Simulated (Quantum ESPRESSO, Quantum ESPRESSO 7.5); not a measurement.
# 1T-NiSe2, 1 layer: cutoff convergence

Which setting serves for 1T-NiSe2, 1 layer? The runs below step through one kind of setting.

Program: Quantum ESPRESSO 7.5. Level of theory: plane-wave DFT, PBE, GBRV ultrasoft pseudopotentials. Results are calculated unless marked as measured.

### 1. Starting point

The cell holds 3 atoms: 2 Se and 1 Ni. Cell: a = 3.550 Å, b = 3.550 Å, c = 19.241 Å, α = 90.0°, β = 90.0°, γ = 120.0°. It derives from NiSe2. Vacuum lies along c.

This run has no spin polarisation, although Ni can carry a moment. A spin-polarised state was not tried and may lie lower.

### 2. Self-consistent run: ecutwfc 60 Ry, ecutrho 300 Ry

The first run is the reference of the series.

c0.in reads:

```
&control
  prefix = 'c0'
  outdir = './out'
  pseudo_dir = './pseudo'
  calculation = 'scf'
  tprnfor = .true.
/
&system
  ibrav = 0
  nat = 3
  ntyp = 2
  ecutwfc = 60
  ecutrho = 300
  occupations = 'smearing'
  smearing = 'fd'
  degauss = 0.004
  assume_isolated = 'esm'
  esm_bc = 'bc1'
/
&electrons
  conv_thr = 1e-07
  mixing_beta = 0.4
  electron_maxstep = 120
  mixing_mode = 'local-TF'
/
ATOMIC_SPECIES
  Se  78.9710  se_pbe_v1.uspp.F.UPF
  Ni  58.6934  ni_pbe_v1.4.uspp.F.UPF
CELL_PARAMETERS angstrom
  3.55000000000000 0.00000000000000 0.00000000000000
  -1.77500000000000 3.07439018343476 0.00000000000000
  0.00000000000000 0.00000000000000 19.24148403221318
ATOMIC_POSITIONS crystal
  Se  0.666666666667 0.333333333333 -0.058246131859
  Ni  0.000000000000 0.000000000000 0.000000000000
  Se  0.333333333333 0.666666666667 0.058246131859
K_POINTS automatic
  12 12 1 0 0 0
```

The run is started by

```sh
> OMP_NUM_THREADS=1 mpirun -n 4 pw.x -nk 4 -in c0.in > c0.out
```

The log of the run:

```text
Program PWSCF v.7.5 starts
[citation notice left out]

     Parallel version (MPI & OpenMP), running on       4 processor cores
     Number of MPI processes:                 4
     Threads/MPI process:                     1

     MPI processes distributed on     1 nodes
[...]
Current dimensions of program PWSCF are:
     Max number of different atomic species (ntypx) = 10
     Max number of k-points (npk) =  40000
     Max angular momentum in pseudopotentials (lmaxx) =  4
     Message from routine setup:
     using ibrav=0 with symmetry is DISCOURAGED, use correct ibrav instead

     K-points division:     npool     =       4
     Subspace diagonalization in iterative solution of the eigenvalue problem:
     a serial algorithm will be used

     G-vector sticks info
     --------------------
     sticks:   dense  smooth     PW     G-vecs:    dense   smooth      PW
     Sum         931     745    211               124503    89099   13951

     Using Slab Decomposition

     bravais-lattice index     =            0
     lattice parameter (alat)  =       6.7085  a.u.
     unit-cell volume          =    1417.1718 (a.u.)^3
     number of atoms/cell      =            3
     number of atomic types    =            2
     number of electrons       =        30.00
     number of Kohn-Sham states=           19
     kinetic-energy cutoff     =      60.0000  Ry
     charge density cutoff     =     300.0000  Ry
     scf convergence threshold =      1.0E-07
     mixing beta               =       0.4000
     number of iterations used =            8  local-TF  mixing
     Exchange-correlation=  SLA  PW   PBX  PBC
                           (   1   4   3   4   0   0   0)

     Effective Screening Medium Method
     =================================
     Boundary Conditions: Vacuum-Slab-Vacuum
     total charge in unit cell        =   0.0000
     grid points for fit at edges     =        4

     celldm(1)=   6.708528  celldm(2)=   0.000000  celldm(3)=   0.000000
     celldm(4)=   0.000000  celldm(5)=   0.000000  celldm(6)=   0.000000

     crystal axes: (cart. coord. in units of alat)
               a(1) = (   1.000000   0.000000   0.000000 )
               a(2) = (  -0.500000   0.866025   0.000000 )
               a(3) = (   0.000000   0.000000   5.420136 )

     reciprocal axes: (cart. coord. in units 2 pi/alat)
               b(1) = (  1.000000  0.577350 -0.000000 )
               b(2) = (  0.000000  1.154701  0.000000 )
               b(3) = (  0.000000 -0.000000  0.184497 )

     PseudoPot. # 1 for Se read from file:
     ./pseudo/se_pbe_v1.uspp.F.UPF
     Pseudo is Ultrasoft + core correction, Zval =  6.0
     Generated by new atomic code, or converted to UPF format
     Using radial grid of  877 points,  6 beta functions with:
                l(1) =   0
                l(2) =   0
                l(3) =   1
                l(4) =   1
                l(5) =   2
                l(6) =   2
     Q(r) pseudized with  8 coefficients,  rinner =    1.300   1.300   1.300
                                                       1.300   1.300

     PseudoPot. # 2 for Ni read from file:
     ./pseudo/ni_pbe_v1.4.uspp.F.UPF
     Pseudo is Ultrasoft + core correction, Zval = 18.0
     Generated by new atomic code, or converted to UPF format
     Using radial grid of  865 points,  6 beta functions with:
                l(1) =   0
                l(2) =   0
                l(3) =   1
                l(4) =   1
                l(5) =   2
                l(6) =   2
     Q(r) pseudized with 10 coefficients,  rinner =    0.980   0.980   0.980
                                                       0.980   0.980

     atomic species   valence    mass     pseudopotential
     Se                6.00    78.97100     Se( 1.00)
     Ni               18.00    58.69340     Ni( 1.00)

     12 Sym. Ops., with inversion, found

   Cartesian axes

     site n.     atom                  positions (alat units)
         1        Se     tau(   1) = (   0.5000000   0.2886751  -0.3157020  )
         2        Ni     tau(   2) = (   0.0000000   0.0000000   0.0000000  )
         3        Se     tau(   3) = (  -0.0000000   0.5773503   0.3157020  )

     number of k points=    19  Fermi-Dirac smearing, width (Ry)=  0.0040
                       cart. coord. in units 2pi/alat
        k(    1) = (   0.0000000   0.0000000   0.0000000), wk =   0.0138889
        k(    2) = (   0.0000000   0.0962250   0.0000000), wk =   0.0833333
        k(    3) = (   0.0000000   0.1924501   0.0000000), wk =   0.0833333
        k(    4) = (   0.0000000   0.2886751   0.0000000), wk =   0.0833333
        k(    5) = (   0.0000000   0.3849002   0.0000000), wk =   0.0833333
        k(    6) = (   0.0000000   0.4811252   0.0000000), wk =   0.0833333
        k(    7) = (   0.0000000  -0.5773503   0.0000000), wk =   0.0416667
        k(    8) = (   0.0833333   0.1443376   0.0000000), wk =   0.0833333
        k(    9) = (   0.0833333   0.2405626   0.0000000), wk =   0.1666667
        k(   10) = (   0.0833333   0.3367877   0.0000000), wk =   0.1666667
[...]
k(   19) = (   0.3333333   0.5773503   0.0000000), wk =   0.0277778

     Dense  grid:   124503 G-vectors     FFT dimensions: (  40,  40, 216)

     Smooth grid:    89099 G-vectors     FFT dimensions: (  36,  36, 180)

     Estimated max dynamical RAM per process >     201.52 MB

     Estimated total dynamical RAM >     714.87 MB

     Check: negative core charge=   -0.000002

     Initial potential from superposition of free atoms

     starting charge      27.9999, renormalised to      30.0000

     negative rho (up, down):  2.318E-04 0.000E+00
     Starting wfcs are   21 randomized atomic wfcs

     total cpu time spent up to now is        1.7 secs

     per-process dynamical memory:    96.8 Mb

     Self-consistent Calculation

     iteration #  1     ecut=    60.00 Ry     beta= 0.40
     Davidson diagonalization with overlap
     ethr =  1.00E-02,  avg # of iterations = 10.9

     negative rho (up, down):  8.357E-03 0.000E+00

     total cpu time spent up to now is        6.5 secs

     total energy              =    -426.40148869 Ry
     estimated scf accuracy    <      39.03270551 Ry

     iteration #  2     ecut=    60.00 Ry     beta= 0.40
[...]
negative rho (up, down):  6.972E-03 0.000E+00

[...]
total energy              =    -430.38794844 Ry
     estimated scf accuracy    <       0.17600950 Ry

     iteration #  3     ecut=    60.00 Ry     beta= 0.40
[...]
c_bands:  1 eigenvalues not converged
[...]
c_bands:  1 eigenvalues not converged
[...]
negative rho (up, down):  2.048E-04 0.000E+00

[...]
total energy              =    -430.52136923 Ry
     estimated scf accuracy    <       0.01182956 Ry

     iteration #  8     ecut=    60.00 Ry     beta= 0.40
[...]
c_bands:  1 eigenvalues not converged
     c_bands:  1 eigenvalues not converged
[...]
negative rho (up, down):  1.473E-04 0.000E+00

[...]
total energy              =    -430.52411864 Ry
     estimated scf accuracy    <       0.01810201 Ry

     iteration #  9     ecut=    60.00 Ry     beta= 0.40
[...]
c_bands:  1 eigenvalues not converged
[...]
negative rho (up, down):  1.267E-04 0.000E+00

[...]
total energy              =    -430.52547619 Ry
     estimated scf accuracy    <       0.00049284 Ry

     iteration # 10     ecut=    60.00 Ry     beta= 0.40
[...]
c_bands:  2 eigenvalues not converged
     c_bands:  2 eigenvalues not converged
     c_bands:  2 eigenvalues not converged
     c_bands:  2 eigenvalues not converged
     c_bands:  1 eigenvalues not converged
[...]
negative rho (up, down):  2.265E-04 0.000E+00

[...]
total energy              =    -430.52636630 Ry
     estimated scf accuracy    <       0.00022597 Ry

     iteration # 11     ecut=    60.00 Ry     beta= 0.40
[...]
c_bands:  2 eigenvalues not converged
     c_bands:  1 eigenvalues not converged
     c_bands:  1 eigenvalues not converged
     c_bands:  1 eigenvalues not converged
[...]
negative rho (up, down):  4.247E-04 0.000E+00

[...]
total energy              =    -430.52635382 Ry
     estimated scf accuracy    <       0.00020136 Ry

     iteration # 12     ecut=    60.00 Ry     beta= 0.40
[...]
c_bands:  1 eigenvalues not converged
     c_bands:  1 eigenvalues not converged
     c_bands:  2 eigenvalues not converged
[...]
negative rho (up, down):  6.034E-04 0.000E+00

[...]
total energy              =    -430.52633589 Ry
     estimated scf accuracy    <       0.00023599 Ry

     iteration # 13     ecut=    60.00 Ry     beta= 0.40
[...]
c_bands:  1 eigenvalues not converged
[...]
negative rho (up, down):  8.797E-04 0.000E+00

[...]
total energy              =    -430.52630654 Ry
     estimated scf accuracy    <       0.00007375 Ry

     iteration # 14     ecut=    60.00 Ry     beta= 0.40
[...]
c_bands:  1 eigenvalues not converged
[...]
negative rho (up, down):  7.341E-04 0.000E+00

[...]
total energy              =    -430.52635366 Ry
     estimated scf accuracy    <       0.00011442 Ry

[...]
iteration # 17     ecut=    60.00 Ry     beta= 0.40
[...]
negative rho (up, down):  9.309E-04 0.000E+00

[...]
total energy              =    -430.52633234 Ry
     estimated scf accuracy    <       0.00000061 Ry

     iteration # 18     ecut=    60.00 Ry     beta= 0.40
[...]
negative rho (up, down):  1.012E-03 0.000E+00

[...]
total energy              =    -430.52631936 Ry
     estimated scf accuracy    <       0.00000094 Ry

     iteration # 19     ecut=    60.00 Ry     beta= 0.40
[...]
negative rho (up, down):  1.017E-03 0.000E+00

[...]
total energy              =    -430.52631887 Ry
     estimated scf accuracy    <       0.00000482 Ry

     iteration # 20     ecut=    60.00 Ry     beta= 0.40
[...]
negative rho (up, down):  1.017E-03 0.000E+00

[...]
total energy              =    -430.52631862 Ry
     estimated scf accuracy    <       0.00000193 Ry

     iteration # 21     ecut=    60.00 Ry     beta= 0.40
[...]
negative rho (up, down):  1.016E-03 0.000E+00

[...]
total energy              =    -430.52631849 Ry
     estimated scf accuracy    <       0.00000156 Ry

     iteration # 22     ecut=    60.00 Ry     beta= 0.40
[...]
negative rho (up, down):  1.018E-03 0.000E+00

[...]
total energy              =    -430.52631687 Ry
     estimated scf accuracy    <       0.00000110 Ry

     iteration # 23     ecut=    60.00 Ry     beta= 0.40
[...]
negative rho (up, down):  1.020E-03 0.000E+00

[...]
total energy              =    -430.52631754 Ry
     estimated scf accuracy    <       0.00000019 Ry

     iteration # 24     ecut=    60.00 Ry     beta= 0.40
[...]
negative rho (up, down):  1.019E-03 0.000E+00

[...]
End of self-consistent calculation

          k = 0.0000 0.0000 0.0000 ( 11147 PWs)   bands (ev):

  -109.1415 -69.6039 -69.6039 -69.4074 -20.4378 -17.7816 -10.1091  -9.6813
    -9.6813  -7.6660  -7.6660  -6.5128  -5.7169  -5.2457  -5.2457  -3.4815
    -3.4815  -0.8944  -0.6573

          k = 0.0000 0.0962 0.0000 ( 11135 PWs)   bands (ev):

  -109.1415 -69.6040 -69.6039 -69.4074 -20.3559 -17.7624 -10.0422  -9.7829
    -9.6476  -7.7462  -7.7160  -6.6300  -5.6703  -5.5224  -5.3926  -3.8010
    -3.4804  -0.7604  -0.5072

          k = 0.0000 0.1925 0.0000 ( 11142 PWs)   bands (ev):

  -109.1415 -69.6045 -69.6040 -69.4073 -20.1166 -17.7158 -10.0413  -9.8610
    -9.5494  -8.1014  -7.8441  -6.9947  -6.1561  -5.7799  -5.1952  -4.5175
    -3.4684  -0.4207  -0.2008

          k = 0.0000 0.2887 0.0000 ( 11130 PWs)   bands (ev):

  -109.1415 -69.6052 -69.6042 -69.4072 -19.7411 -17.6756 -10.4005  -9.6958
    -9.3982  -8.6999  -7.9958  -7.2532  -6.5297  -6.2904  -5.3513  -4.6903
    -3.4443  -0.0727   0.2294

          k = 0.0000 0.3849 0.0000 ( 11100 PWs)   bands (ev):

  -109.1414 -69.6059 -69.6044 -69.4071 -19.2716 -17.6946 -10.9103  -9.8286
    -9.2221  -8.7732  -8.1030  -7.3782  -6.9275  -6.8163  -5.9651  -4.3061
    -3.4196  -0.3051   0.6798

          k = 0.0000 0.4811 0.0000 ( 11142 PWs)   bands (ev):

  -109.1414 -69.6064 -69.6045 -69.4070 -18.7887 -17.8216 -11.4282  -9.9377
    -9.0774  -8.6099  -8.1019  -7.4418  -7.2691  -7.1387  -6.4694  -4.0571
    -3.4028  -0.5375   1.1217

[...]
the Fermi energy is    -4.8558 ev

!    total energy              =    -430.52631787 Ry
     estimated scf accuracy    <       0.00000009 Ry
     smearing contrib. (-TS)   =      -0.00018679 Ry
     internal energy E=F+TS    =    -430.52613107 Ry

     The total energy is F=E-TS. E is the sum of the following terms:
     one-electron contribution =     259.25341283 Ry
     hartree contribution      =    -132.55920074 Ry
     xc contribution           =     -95.00198974 Ry
     ewald contribution        =    -462.21835342 Ry

     convergence has been achieved in  24 iterations

     negative rho (up, down):  1.019E-03 0.000E+00

     Forces acting on atoms (cartesian axes, Ry/au):

     atom    1 type  1   force =     0.00000000    0.00000000   -0.05179127
     atom    2 type  2   force =    -0.00000000    0.00000000    0.00000000
     atom    3 type  1   force =     0.00000000   -0.00000000    0.05179127

     Total force =     0.073244     Total SCF correction =     0.000791

[...]
=------------------------------------------------------------------------------=
   JOB DONE.
=------------------------------------------------------------------------------=
[...]
```

It took 98 s on 4 MPI ranks of Arm Neoverse V1, shared host; peak memory 0.88 GiB; 6.5 min of CPU time.

Read from the output:

```
free energy                                                    : -5857.6090 eV
energy at zero smearing                                        : -5857.6077 eV
Fermi energy                                                   : -4.856 eV
valence top, on the run's zero                                 : -5.050 eV
conduction bottom, on the run's zero                           : -4.690 eV
gap by band count                                              : 0.3593 eV
vacuum line at the lower end of the cell, over the valence top : 5.050 eV
vacuum line at the upper end of the cell, over the valence top : 5.050 eV
```

Electrostatic potential energy of an electron; zero at the highest filled level of the SCF mesh. The potential energy, planar mean by z:

```tsv
z (Å)	potential energy, planar mean (eV)
-9.5	5.05
-9.0	5.05
-8.5	5.05
-8.0	5.05
-7.5	5.05
-7.0	5.05
-6.5	5.05
-6.0	5.05
-5.5	5.05
-5.0	5.05
-4.5	5.05
-4.0	5.03
-3.5	4.99
-3.0	4.83
-2.5	4.20
-2.0	1.42
-1.5	-8.38
-1.0	-14.2
-0.5	-9.77
0.0	-13.3
0.5	-9.77
1.0	-14.2
1.5	-8.38
2.0	1.42
2.5	4.20
3.0	4.83
3.5	4.99
4.0	5.03
4.5	5.05
5.0	5.05
5.5	5.05
6.0	5.05
6.5	5.05
7.0	5.05
7.5	5.05
8.0	5.05
8.5	5.05
9.0	5.05
9.5	5.05
```

The program's own clock; routines nest. Time by routine:

```tsv
routine	wall time (s)	calls
PWSCF	97.76	1
electrons	95.38	1
c_bands	58.67	24
cegterg	51.64	120
h_psi	40.42	1127
fftw	36.7	19038
vloc_psi	35.12	1127
mix_rho	15.1	24
sum_band	12.01	24
ffts	9.34	2878
newd	5.98	25
v_of_rho	3.67	25
calbec	3.2	1267
add_vuspsi	2.69	1127
```

The vacuum levels are read from the outermost 0.7 Å of the cell on either side.

The run needed 24 iterations to bring the estimated error under 1e-07 Ry; the largest force on any atom, held or free, is 1.33 eV/Å.

Inside the slab this potential holds the local part of the pseudopotentials, which can be repulsive at the nuclei; only its value in the vacuum has a meaning of its own.

### 3. SCF with pw.x: ecutwfc 50 Ry, ecutrho 250 Ry

c1.in, as its differences from the input of step 2:

```diff
@@ -1,3 +1,3 @@
 &control
-  prefix = 'c0'
+  prefix = 'c1'
   outdir = './out'
@@ -11,4 +11,4 @@
   ntyp = 2
-  ecutwfc = 60
-  ecutrho = 300
+  ecutwfc = 50
+  ecutrho = 250
   occupations = 'smearing'
```

The run is started by

```sh
> OMP_NUM_THREADS=1 mpirun -n 4 pw.x -nk 4 -in c1.in > c1.out
```

The log of the run:

```text
[banner, memory and clock lines left out]
Program PWSCF v.7.5 starts
[...]
Message from routine setup:
[...]
number of electrons       =        30.00
     number of Kohn-Sham states=           19
     kinetic-energy cutoff     =      50.0000  Ry
     charge density cutoff     =     250.0000  Ry
[...]
number of k points=    19  Fermi-Dirac smearing, width (Ry)=  0.0040
[...]
Dense  grid:    94563 G-vectors     FFT dimensions: (  36,  36, 192)
[...]
negative rho (up, down):  3.919E-04 0.000E+00
     Starting wfcs are   21 randomized atomic wfcs
[...]
negative rho (up, down):  1.012E-02 0.000E+00
[...]
estimated scf accuracy    <      39.87059305 Ry
[...]
negative rho (up, down):  8.319E-03 0.000E+00
[...]
estimated scf accuracy    <       0.31253205 Ry
[...]
negative rho (up, down):  5.436E-03 0.000E+00
[...]
estimated scf accuracy    <       0.07433021 Ry
[...]
negative rho (up, down):  1.751E-03 0.000E+00
[...]
estimated scf accuracy    <       0.05420213 Ry
[...]
negative rho (up, down):  4.418E-04 0.000E+00
[...]
estimated scf accuracy    <       0.04006222 Ry
[...]
negative rho (up, down):  4.674E-05 0.000E+00
[...]
estimated scf accuracy    <       0.03529224 Ry
[...]
negative rho (up, down):  1.603E-05 0.000E+00
[...]
estimated scf accuracy    <       0.01703618 Ry
[...]
negative rho (up, down):  6.271E-05 0.000E+00
[...]
estimated scf accuracy    <       0.01086309 Ry
[...]
negative rho (up, down):  2.532E-04 0.000E+00
[...]
estimated scf accuracy    <       0.00042906 Ry
[...]
negative rho (up, down):  9.502E-05 0.000E+00
[...]
estimated scf accuracy    <       0.00602123 Ry
[...]
negative rho (up, down):  4.679E-05 0.000E+00
[...]
estimated scf accuracy    <       0.00137017 Ry
[...]
negative rho (up, down):  2.254E-04 0.000E+00
[...]
estimated scf accuracy    <       0.00075623 Ry
[...]
negative rho (up, down):  1.149E-04 0.000E+00
[...]
estimated scf accuracy    <       0.00022610 Ry
[...]
negative rho (up, down):  5.353E-04 0.000E+00
[...]
estimated scf accuracy    <       0.00020292 Ry
[...]
negative rho (up, down):  4.521E-04 0.000E+00
[...]
estimated scf accuracy    <       0.00004727 Ry
[...]
negative rho (up, down):  4.436E-04 0.000E+00
[...]
estimated scf accuracy    <       0.00001018 Ry
[...]
negative rho (up, down):  4.673E-04 0.000E+00
[...]
estimated scf accuracy    <       0.00000609 Ry
[...]
negative rho (up, down):  4.718E-04 0.000E+00
[...]
estimated scf accuracy    <       0.00000650 Ry
[...]
negative rho (up, down):  5.098E-04 0.000E+00
[...]
estimated scf accuracy    <       0.00000091 Ry
[...]
negative rho (up, down):  5.362E-04 0.000E+00
[...]
estimated scf accuracy    <       0.00000260 Ry
[...]
negative rho (up, down):  5.359E-04 0.000E+00
[...]
estimated scf accuracy    <       0.00000096 Ry
[...]
negative rho (up, down):  5.357E-04 0.000E+00
[...]
estimated scf accuracy    <       0.00000061 Ry
[...]
negative rho (up, down):  5.315E-04 0.000E+00
[...]
estimated scf accuracy    <       0.00000058 Ry
[...]
negative rho (up, down):  5.413E-04 0.000E+00
[...]
estimated scf accuracy    <       0.00000052 Ry
[...]
negative rho (up, down):  5.327E-04 0.000E+00
[...]
estimated scf accuracy    <       0.00000020 Ry
[...]
negative rho (up, down):  5.441E-04 0.000E+00
[...]
the Fermi energy is    -4.8535 ev
!    total energy              =    -430.52578345 Ry
     estimated scf accuracy    <       0.00000005 Ry
     smearing contrib. (-TS)   =      -0.00018720 Ry
     internal energy E=F+TS    =    -430.52559625 Ry
[...]
one-electron contribution =     259.24052207 Ry
     hartree contribution      =    -132.54605037 Ry
     xc contribution           =     -95.00171452 Ry
     ewald contribution        =    -462.21835343 Ry
     convergence has been achieved in  26 iterations
     negative rho (up, down):  5.441E-04 0.000E+00
[...]
Total force =     0.073266     Total SCF correction =     0.000385
[...]
```

Wall time 75 s (4 MPI ranks); peak memory 0.7 GiB; 5 min of CPU time.

This step gave:

```
free energy                                                    : -5857.6017 eV
energy at zero smearing                                        : -5857.6004 eV
Fermi energy                                                   : -4.854 eV
valence top, on the run's zero                                 : -5.047 eV
conduction bottom, on the run's zero                           : -4.688 eV
gap by band count                                              : 0.3590 eV
vacuum line at the lower end of the cell, over the valence top : 5.047 eV
vacuum line at the upper end of the cell, over the valence top : 5.047 eV
```

The program's own clock; routines nest. Time by routine:

```tsv
routine	wall time (s)	calls
PWSCF	74.47	1
electrons	72.61	1
c_bands	42.96	26
cegterg	36.63	130
h_psi	27.81	1135
fftw	24.31	19128
vloc_psi	23.6	1135
mix_rho	12.15	26
sum_band	9.76	26
ffts	7.06	3128
newd	5.07	27
v_of_rho	2.71	27
calbec	2.55	1285
add_vuspsi	2.13	1135
```

Counted from each run's own zero (the valence top), the vacuum level differs from the first run's by -3 meV.

(Continued in part 2 of 3.)

[Logs are printed without paths, hosts, clocks, repeated set-up lines and the standing remarks that a program may print on its own settings, such as how far it seeks lower states.]

[Hosts, paths, dates, database ids (printed as entryN), source tags and the programs' standing remarks are cut or masked in the printed files.]

[Maps of the electrostatic potential energy from the unnamed code leave out the sawtooth potential of an applied field or a dipole correction, so their vacuum need not be flat; planar profiles and work functions include it.]
